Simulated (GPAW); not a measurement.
**MgBr2 (1T monolayer): G0W0 on several meshes in GPAW**

Aim: the GW shift of MgBr2 (1T monolayer) against the k mesh.

Program: GPAW 26.7.0. Level of theory: PBE and many-body steps on it, plane waves. Results are calculated unless marked as measured.

**1. The starting structure**

The cell holds 3 atoms: 1 Mg and 2 Br. Cell: a = 3.883 Å, b = 3.883 Å, c = 14.000 Å, α = 90.0°, β = 90.0°, γ = 120.0°. Vacuum lies along c.

Coordinates:

```cif
data_structure
_symmetry_space_group_name_H-M 'P 1'
_symmetry_Int_Tables_number 1
_cell_length_a 3.8830
_cell_length_b 3.8830
_cell_length_c 14.0000
_cell_angle_alpha 90.000
_cell_angle_beta 90.000
_cell_angle_gamma 120.000
_cell_volume 182.81
loop_
_atom_site_label
_atom_site_type_symbol
_atom_site_fract_x
_atom_site_fract_y
_atom_site_fract_z
_atom_site_occupancy
Mg1 Mg 0.00000 0.00000 0.50000 1
Br2 Br 0.33333 0.66667 0.60777 1
Br3 Br 0.66667 0.33333 0.39223 1
```

The structure was relaxed with PBE. The runs that relaxed it are not among those shown.

**2. Empty states on the mesh, 9×9×1 mesh, 307 bands**

This step: GPAW 26.7.0; DFT, PBE, plane waves, PAW.

The sums over transitions need many empty states on a uniform mesh; this step solves for them.

Input file run.py:

```python
import json
import numpy as np
from gpaw.mpi import world
from gpaw import GPAW

calc = GPAW('gs.gpw').fixed_density(kpts={'size': (9, 9, 1), 'gamma': True},
    parallel={'domain': 1, 'band': 1},
    txt='nscf.txt')
calc.diagonalize_full_hamiltonian(nbands=307)
calc.write('full.gpw', mode='all')
res = {}
kpts = calc.get_ibz_k_points()
res['kpts'] = kpts
res['eigenvalues'] = [calc.get_eigenvalues(kpt=k) for k in range(len(kpts))]
res['n_electrons'] = calc.get_number_of_electrons()

if world.rank == 0:
    with open('result.json', 'w') as f:
        json.dump(res, f, default=lambda x: x.tolist())
```

The run is started by

```sh
> mpirun -n 4 gpaw python run.py
```

Numbers of over 12 decimals in the logs are rounded to 6 here.

Log:

```text
Diagonalizing LCAO Hamiltonian
Converting LCAO to pw mode
convergence criteria:
- Maximum integral of absolute [eigenst]ate change: 4e-08 eV^2 / valence electron
maximum number of iterations: 100

SCF iterations
|iter     |     time |      energy | eigst |  dens |
|iter:   1|  |             | +0.90 |       |
|iter:   2|  |             | +0.27 |       |
|iter:   3|  |             | -0.69 |       |
[...]
|iter:  13|  |             | -7.07 |       |
|iter:  14|  |             | -7.24 |       |
|iter:  15|  |             | -7.45c|       |
SCF steps: 15
  __  _  _
 | _ |_)|_||  |
 |__||  | ||/\| - 26.7.0

Input parameters:
  mode=PW(ecut=450.000000),
  convergence={'density': 1e-06, 'bands': -3},
  gpts=array([20, 20, 70]),
  kpts=MonkhorstPack(size=(9, 9, 1), gamma=True),
  maxiter=100,
  nbands=19,
  occupations=Occupations(name='fermi-dirac', width=0.001, fixmagmom=False),
  parallel={'domain': 1, 'band': 1},
  xc=XC(name='PBE')
Matrix size: 4009x4009
# Writing to full.gpw (mode='all')
  [... matrices ...]

timing:  # [seconds]
  Total: 159.040  # ━━━━━━━━━━━━━━━━━━━━━━━━━━━━━━━━━━━━━━━━━━━━━━━━━━━━━━━━━
```

Wall time 2.8 min (4 MPI ranks of Arm Neoverse V1, shared host); peak memory 5.8 GiB; 11 min of CPU time.

This step gave:

- gap: 4.767 eV
- k of the valence top: 0, 0, 0
- k of the conduction bottom: 0, 0, 0
- least direct gap: 4.767 eV
- k points computed: 12
- lowest point of the top converged band, above the valence top: 81.1005 eV

On this mesh the gap is 4.767 eV.

**3. 9×9×1**

Now the one-shot GW correction: screening in the RPA, then the self-energy of the levels asked for.

This step: G0W0 on PBE, plane waves, PAW.

Input file run.py:

```python
import json
import numpy as np
from gpaw.mpi import world
from gpaw.response.g0w0 import G0W0

gw = G0W0('full.gpw',
    filename='gw',
    kpts=[0],
    bands=(10, 14),
    ecut=48,
    nbands=138,
    truncation='2D',
    integrate_gamma='sphere',
    q0_correction=True,
    frequencies={'type': 'nonlinear', 'domega0': 0.15, 'omega2': 15.0},
    eta=0.1,
    nblocksmax=True)
gw.calculate()
res = {mode: {k: v for k, v in r.items() if k != 'sigma_eskwn'}
       for mode, r in gw.all_results.items()}

if world.rank == 0:
    with open('result.json', 'w') as f:
        json.dump(res, f, default=lambda x: x.tolist())
```

The run is started by

```sh
> mpirun -n 4 gpaw python run.py
```

Log:

```text
Using integrator: PointIntegrator
NonLinearFrequencyDescriptor(from 0.000 to 124.434 eV, 188 points)
Nonperiodic BCs:  [False False  True]
Using integrator: PointIntegrator
NonLinearFrequencyDescriptor(from 0.000 to 124.434 eV, 188 points)
Nonperiodic BCs:  [False False  True]
Applying analytical 2D correction to W:
    Evaluating Gamma point contribution to W on a 15x15x1 grid
  ___  _ _ _
 |   || | | |
 | | || | | |
 |__ ||_____|
 |___|

BZ k-points: Symmetries present (total): 12

  [... matrices ...]
81 k-points: 9 x 9 x 1 Monkhorst-Pack grid
12 k-points in the irreducible part of the Brillouin zone
       k-points in crystal coordinates                weights
   0:     0.00000000    0.00000000    0.00000000          1/81
   1:     0.11111111    0.00000000    0.00000000          6/81
   2:     0.22222222   -0.11111111    0.00000000          6/81
   3:     0.22222222    0.00000000    0.00000000          6/81
   4:     0.33333333   -0.11111111    0.00000000         12/81
   5:     0.33333333    0.00000000    0.00000000          6/81
   6:     0.33333333    0.33333333    0.00000000          2/81
   7:     0.44444444   -0.22222222    0.00000000          6/81
   8:     0.44444444   -0.11111111    0.00000000         12/81
   9:     0.44444444    0.00000000    0.00000000          6/81
          ...
  11:     0.44444444    0.44444444    0.00000000          6/81

Distributing spins, k-points and bands (1 x 1 x 4) over 1 process
Number of blocks: 4

Quasi particle states:
k-points (IBZ indices): [0]
Band range: (10, 14)
  [... matrices ...]
Computational parameters:
Plane wave cut-off: 48 eV
Number of bands: 138
Coulomb cutoff: 2D
Broadening: 0.1 eV

fxc modes: GW
Kernel: RPA
Using full-frequency real axis integration
Summing all q:

Calculating screened Coulomb potential
2D Coulomb truncation
NonLinearFrequencyDescriptor(from 0.000 to 124.434 eV, 188 points)
Removing empty qpoint cache files...

Calculating chi0 body with:
    Ground state adapter containing:
    Number of spins: 1
    Number of kpoints: 81
    Number of irreducible kpoints: 12
    Number of completely occupied states: 12
    Number of partially occupied states: 12
    Occupied states memory: 5.126953125 M / cpu

    Linear response parametrization:
    q_c: [0.0, 0.0, 0.0]
    Number of frequency points: 188
    Planewave cutoff: 48.0
    Number of bands: 138
    Number of planewaves: 135
    Broadening (eta): 0.1
    comm.size: 4
    kncomm.size: 1
    blockcomm.size: 4

    Memory estimate of potentially large arrays:
        chi0_wGG: 13.070297 M / cpu
Integrating chi0 body.

Symmetries of q_c:
    Direct symmetries (Uq -> q): 12
    Indirect symmetries (TUq -> q): 0
In total 12 allowed symmetries.

  [... matrices ...]
12 groups of equivalent kpoints. 85.185185% reduction.

Integral kind: spectral function
Integrating chi0 head and wings.

Symmetries of q_c:
    Direct symmetries (Uq -> q): 12
    Indirect symmetries (TUq -> q): 0
In total 12 allowed symmetries.

  [... matrices ...]
12 groups of equivalent kpoints. 85.185185% reduction.

Integral kind: spectral function wings

Calculating chi0 body with:
    Ground state adapter containing:
    Number of spins: 1
    Number of kpoints: 81
    Number of irreducible kpoints: 12
    Number of completely occupied states: 12
    Number of partially occupied states: 12
    Occupied states memory: 5.126953125 M / cpu

[... the further q-points ...]

Results:
f:      Occupation numbers
eps:     KS-eigenvalues [eV]
vxc:     KS vxc [eV]
exx:     Exact exchange [eV]
sigma:   Self-energies [eV]
dsigma:  Self-energy derivatives
Z:       Renormalization factors
qp:      QP-energies [eV]

k-point 0 (0): (0.000, 0.000, 0.000)                GW
band       f     eps     vxc     exx   sigma  dsigma       Z      qp
                                                                   GW
  10   1.000  -3.742 -16.371 -19.913   1.823  -0.221   0.819  -5.149
  11   1.000  -3.742 -16.371 -19.913   1.823  -0.221   0.819  -5.149
  12   0.000   1.024 -10.289  -6.401  -2.426  -0.165   0.859   2.280
  13   0.000   2.289  -9.357  -5.281  -2.653  -0.176   0.850   3.499
```

Elapsed: 2.2 min, on 4 MPI ranks; peak memory 2 GiB.

This step gave:

| Quantity | Value |
| --- | --- |
| G0W0 gap on the points computed | 7.430 eV |
| least direct G0W0 gap on the computed points | 7.430 eV |
| Z at the valence top | 0.8188 |
| Z at the conduction bottom | 0.8587 |
| starting gap on the mesh | 4.767 eV |
| k of the valence top | 0, 0, 0 |
| k of the conduction bottom | 0, 0, 0 |

The gap on the mesh goes from 4.77 eV to 7.43 eV, a correction of +2.66 eV.

**4. Empty states on the mesh, 6×6×1 mesh, 148 bands**

This step: DFT, PBE, plane waves, PAW.

Input file run.py:

```python
import json
import numpy as np
from gpaw.mpi import world
from gpaw import GPAW

calc = GPAW('gs.gpw').fixed_density(kpts={'size': (6, 6, 1), 'gamma': True},
    nbands=172,
    convergence={'bands': 148},
    txt='nscf.txt')
calc.write('full.gpw', mode='all')
res = {}
kpts = calc.get_ibz_k_points()
res['kpts'] = kpts
res['eigenvalues'] = [calc.get_eigenvalues(kpt=k) for k in range(len(kpts))]
res['n_electrons'] = calc.get_number_of_electrons()

if world.rank == 0:
    with open('result.json', 'w') as f:
        json.dump(res, f, default=lambda x: x.tolist())
```

The run is started by

```sh
> mpirun -n 4 gpaw python run.py
```

Log:

```text
Diagonalizing LCAO Hamiltonian
Converting LCAO to pw mode
convergence criteria:
- Maximum integral of absolute [eigenst]ate change: 4e-08 eV^2 / valence electron
maximum number of iterations: 100

SCF iterations
|iter     |     time |      energy | eigst |  dens |
|iter:   1|  |             | +4.23 |       |
|iter:   2|  |             | +3.00 |       |
|iter:   3|  |             | +1.91 |       |
[...]
|iter:  13|  |             | -6.65 |       |
|iter:  14|  |             | -7.04 |       |
|iter:  15|  |             | -7.49c|       |
SCF steps: 15
  __  _  _
 | _ |_)|_||  |
 |__||  | ||/\| - 26.7.0

Input parameters:
  mode=PW(ecut=450.000000),
  convergence={'bands': 148},
  gpts=array([20, 20, 70]),
  kpts=MonkhorstPack(size=(6, 6, 1), gamma=True),
  maxiter=100,
  nbands=172,
  occupations=Occupations(name='fermi-dirac', width=0.001, fixmagmom=False),
  parallel={},
  xc=XC(name='PBE')
# Writing to full.gpw (mode='all')
  [... matrices ...]

timing:  # [seconds]
  Total: 0.050  # ━━━━━━━━━━━━━━━━━━━━━━━━━━━━━━━━━━━━━━━━━━━━━━━━━━━━━━━━━━━
```

It took 39 s on 4 MPI ranks; peak memory 0.94 GiB; 2.6 min of CPU time.

This step gave:

| Quantity | Value |
| --- | --- |
| gap | 4.767 eV |
| k of the valence top | 0, 0, 0 |
| k of the conduction bottom | 0, 0, 0 |
| least direct gap | 4.767 eV |
| k points computed | 7 |
| lowest point of the top converged band, above the valence top | 49.25 eV |

On this mesh the gap is 4.767 eV.

**5. 6×6×1**

This step: G0W0 on PBE, plane waves, PAW.

Input file run.py:

```python
import json
import numpy as np
from gpaw.mpi import world
from gpaw.response.g0w0 import G0W0

gw = G0W0('full.gpw',
    filename='gw',
    kpts=[0],
    bands=(10, 14),
    ecut=48,
    nbands=138,
    truncation='2D',
    integrate_gamma='sphere',
    q0_correction=True,
    frequencies={'type': 'nonlinear', 'domega0': 0.15, 'omega2': 15.0},
    eta=0.1,
    nblocksmax=True)
gw.calculate()
res = {mode: {k: v for k, v in r.items() if k != 'sigma_eskwn'}
       for mode, r in gw.all_results.items()}

if world.rank == 0:
    with open('result.json', 'w') as f:
        json.dump(res, f, default=lambda x: x.tolist())
```

The run is started by

```sh
> mpirun -n 4 gpaw python run.py
```

Log:

```text
Using integrator: PointIntegrator
NonLinearFrequencyDescriptor(from 0.000 to 124.434 eV, 188 points)
Nonperiodic BCs:  [False False  True]
Using integrator: PointIntegrator
NonLinearFrequencyDescriptor(from 0.000 to 124.434 eV, 188 points)
Nonperiodic BCs:  [False False  True]
Applying analytical 2D correction to W:
    Evaluating Gamma point contribution to W on a 23x23x1 grid
  ___  _ _ _
 |   || | | |
 | | || | | |
 |__ ||_____|
 |___|

BZ k-points: Symmetries present (total): 12

  [... matrices ...]
36 k-points: 6 x 6 x 1 Monkhorst-Pack grid + [1/12,1/12,0.000000]
7 k-points in the irreducible part of the Brillouin zone
       k-points in crystal coordinates                weights
   0:     0.00000000    0.00000000    0.00000000          1/36
   1:     0.16666667    0.00000000    0.00000000          6/36
   2:     0.33333333   -0.16666667    0.00000000          6/36
   3:     0.33333333    0.00000000    0.00000000          6/36
   4:     0.33333333    0.33333333    0.00000000          2/36
   5:     0.50000000    0.33333333    0.00000000         12/36
   6:     0.50000000    0.50000000    0.00000000          3/36

Distributing spins, k-points and bands (1 x 1 x 4) over 1 process
Number of blocks: 4

Quasi particle states:
k-points (IBZ indices): [0]
Band range: (10, 14)
  [... matrices ...]
Computational parameters:
Plane wave cut-off: 48 eV
Number of bands: 138
Coulomb cutoff: 2D
Broadening: 0.1 eV

fxc modes: GW
Kernel: RPA
Using full-frequency real axis integration
Summing all q:

Calculating screened Coulomb potential
2D Coulomb truncation
NonLinearFrequencyDescriptor(from 0.000 to 124.434 eV, 188 points)
Removing empty qpoint cache files...

Calculating chi0 body with:
    Ground state adapter containing:
    Number of spins: 1
    Number of kpoints: 36
    Number of irreducible kpoints: 7
    Number of completely occupied states: 12
    Number of partially occupied states: 12
    Occupied states memory: 5.126953125 M / cpu

    Linear response parametrization:
    q_c: [1.3877787807814457e-17, 1.3877787807814457e-17, 0.0]
    Number of frequency points: 188
    Planewave cutoff: 48.0
    Number of bands: 138
    Number of planewaves: 135
    Broadening (eta): 0.1
    comm.size: 4
    kncomm.size: 1
    blockcomm.size: 4

    Memory estimate of potentially large arrays:
        chi0_wGG: 13.070297 M / cpu
Integrating chi0 body.

Symmetries of q_c:
    Direct symmetries (Uq -> q): 12
    Indirect symmetries (TUq -> q): 0
In total 12 allowed symmetries.

  [... matrices ...]
7 groups of equivalent kpoints. 80.555556% reduction.

Integral kind: spectral function
Integrating chi0 head and wings.

Symmetries of q_c:
    Direct symmetries (Uq -> q): 12
    Indirect symmetries (TUq -> q): 0
In total 12 allowed symmetries.

  [... matrices ...]
7 groups of equivalent kpoints. 80.555556% reduction.

Integral kind: spectral function wings

Calculating chi0 body with:
    Ground state adapter containing:
    Number of spins: 1
    Number of kpoints: 36
    Number of irreducible kpoints: 7
    Number of completely occupied states: 12
    Number of partially occupied states: 12
[... the further q-points ...]

Results:
f:      Occupation numbers
eps:     KS-eigenvalues [eV]
vxc:     KS vxc [eV]
exx:     Exact exchange [eV]
sigma:   Self-energies [eV]
dsigma:  Self-energy derivatives
Z:       Renormalization factors
qp:      QP-energies [eV]

k-point 0 (0): (0.000, 0.000, 0.000)                GW
band       f     eps     vxc     exx   sigma  dsigma       Z      qp
                                                                   GW
  10   1.000  -3.742 -16.371 -19.917   1.826  -0.226   0.816  -5.146
  11   1.000  -3.742 -16.371 -19.917   1.826  -0.226   0.816  -5.146
  12   0.000   1.024 -10.289  -6.395  -2.437  -0.165   0.858   2.275
  13   0.000   2.289  -9.357  -5.277  -2.662  -0.182   0.846   3.489
```

The job ended after 41 s (4 MPI ranks; peak memory 1.3 GiB).

Numbers from this step:

```
G0W0 gap on the points computed              : 7.421 eV
least direct G0W0 gap on the computed points : 7.421 eV
Z at the valence top                         : 0.8159
Z at the conduction bottom                   : 0.8582
starting gap on the mesh                     : 4.767 eV
k of the valence top                         : 0, 0, 0
k of the conduction bottom                   : 0, 0, 0
```

Against G0W0 in GPAW (9×9×1 mesh, 138 bands, screening to 48 eV, full frequency, Hilbert transform), the gap moves by −0.008 eV.

**6. The runs together**

Times are wall times on 4 MPI ranks of Arm Neoverse V1, shared host, good to a factor of about two.

```tsv
run	mesh	bands	screening cutoff (eV)	DFT gap (eV)	gap on the mesh (eV)	direct (eV)	time
9×9×1	9×9×1	138	48	4.767	7.430	7.430	2.2 min
6×6×1	6×6×1	138	48	4.767	7.421	7.421	41 s
```

**7. Summary of results**

| Property | Result |
| --- | --- |
| 9×9×1 | 7.430 eV |
| 6×6×1 | 7.421 eV |
| known limits | not at the basis limit; no spin-orbit coupling |

6×6×1: −0.008 eV against 9×9×1. Bands and cutoff are finite, so the gap is not at the basis limit. The miss can reach some tenths of an eV and take either sign; the mesh is an error of its own. These stock PAW sets were not made for GW; the filled d or f shell of Br lies in the frozen core, which bears on start and correction. In the G0W0 runs levels were corrected at 1 k point alone, so a gap called «on the mesh» is the least over those, and an edge elsewhere would be missed. The many-body steps are scalar-relativistic: spin-orbit coupling is not in them.

[Paths, hosts, dates, memory and timing lines, banners, echoed tables and standing remarks are left out of the program output.]

[Logs are printed without paths, hosts, clocks, repeated set-up lines and the standing remarks that a program may print on its own settings, such as how far it seeks lower states.]

[Runs of the session that timed out or met a known fault of the program may be left out.]

[Hosts, paths, dates, database ids (printed as entryN), source tags and the programs' standing remarks are cut or masked in the printed files.]
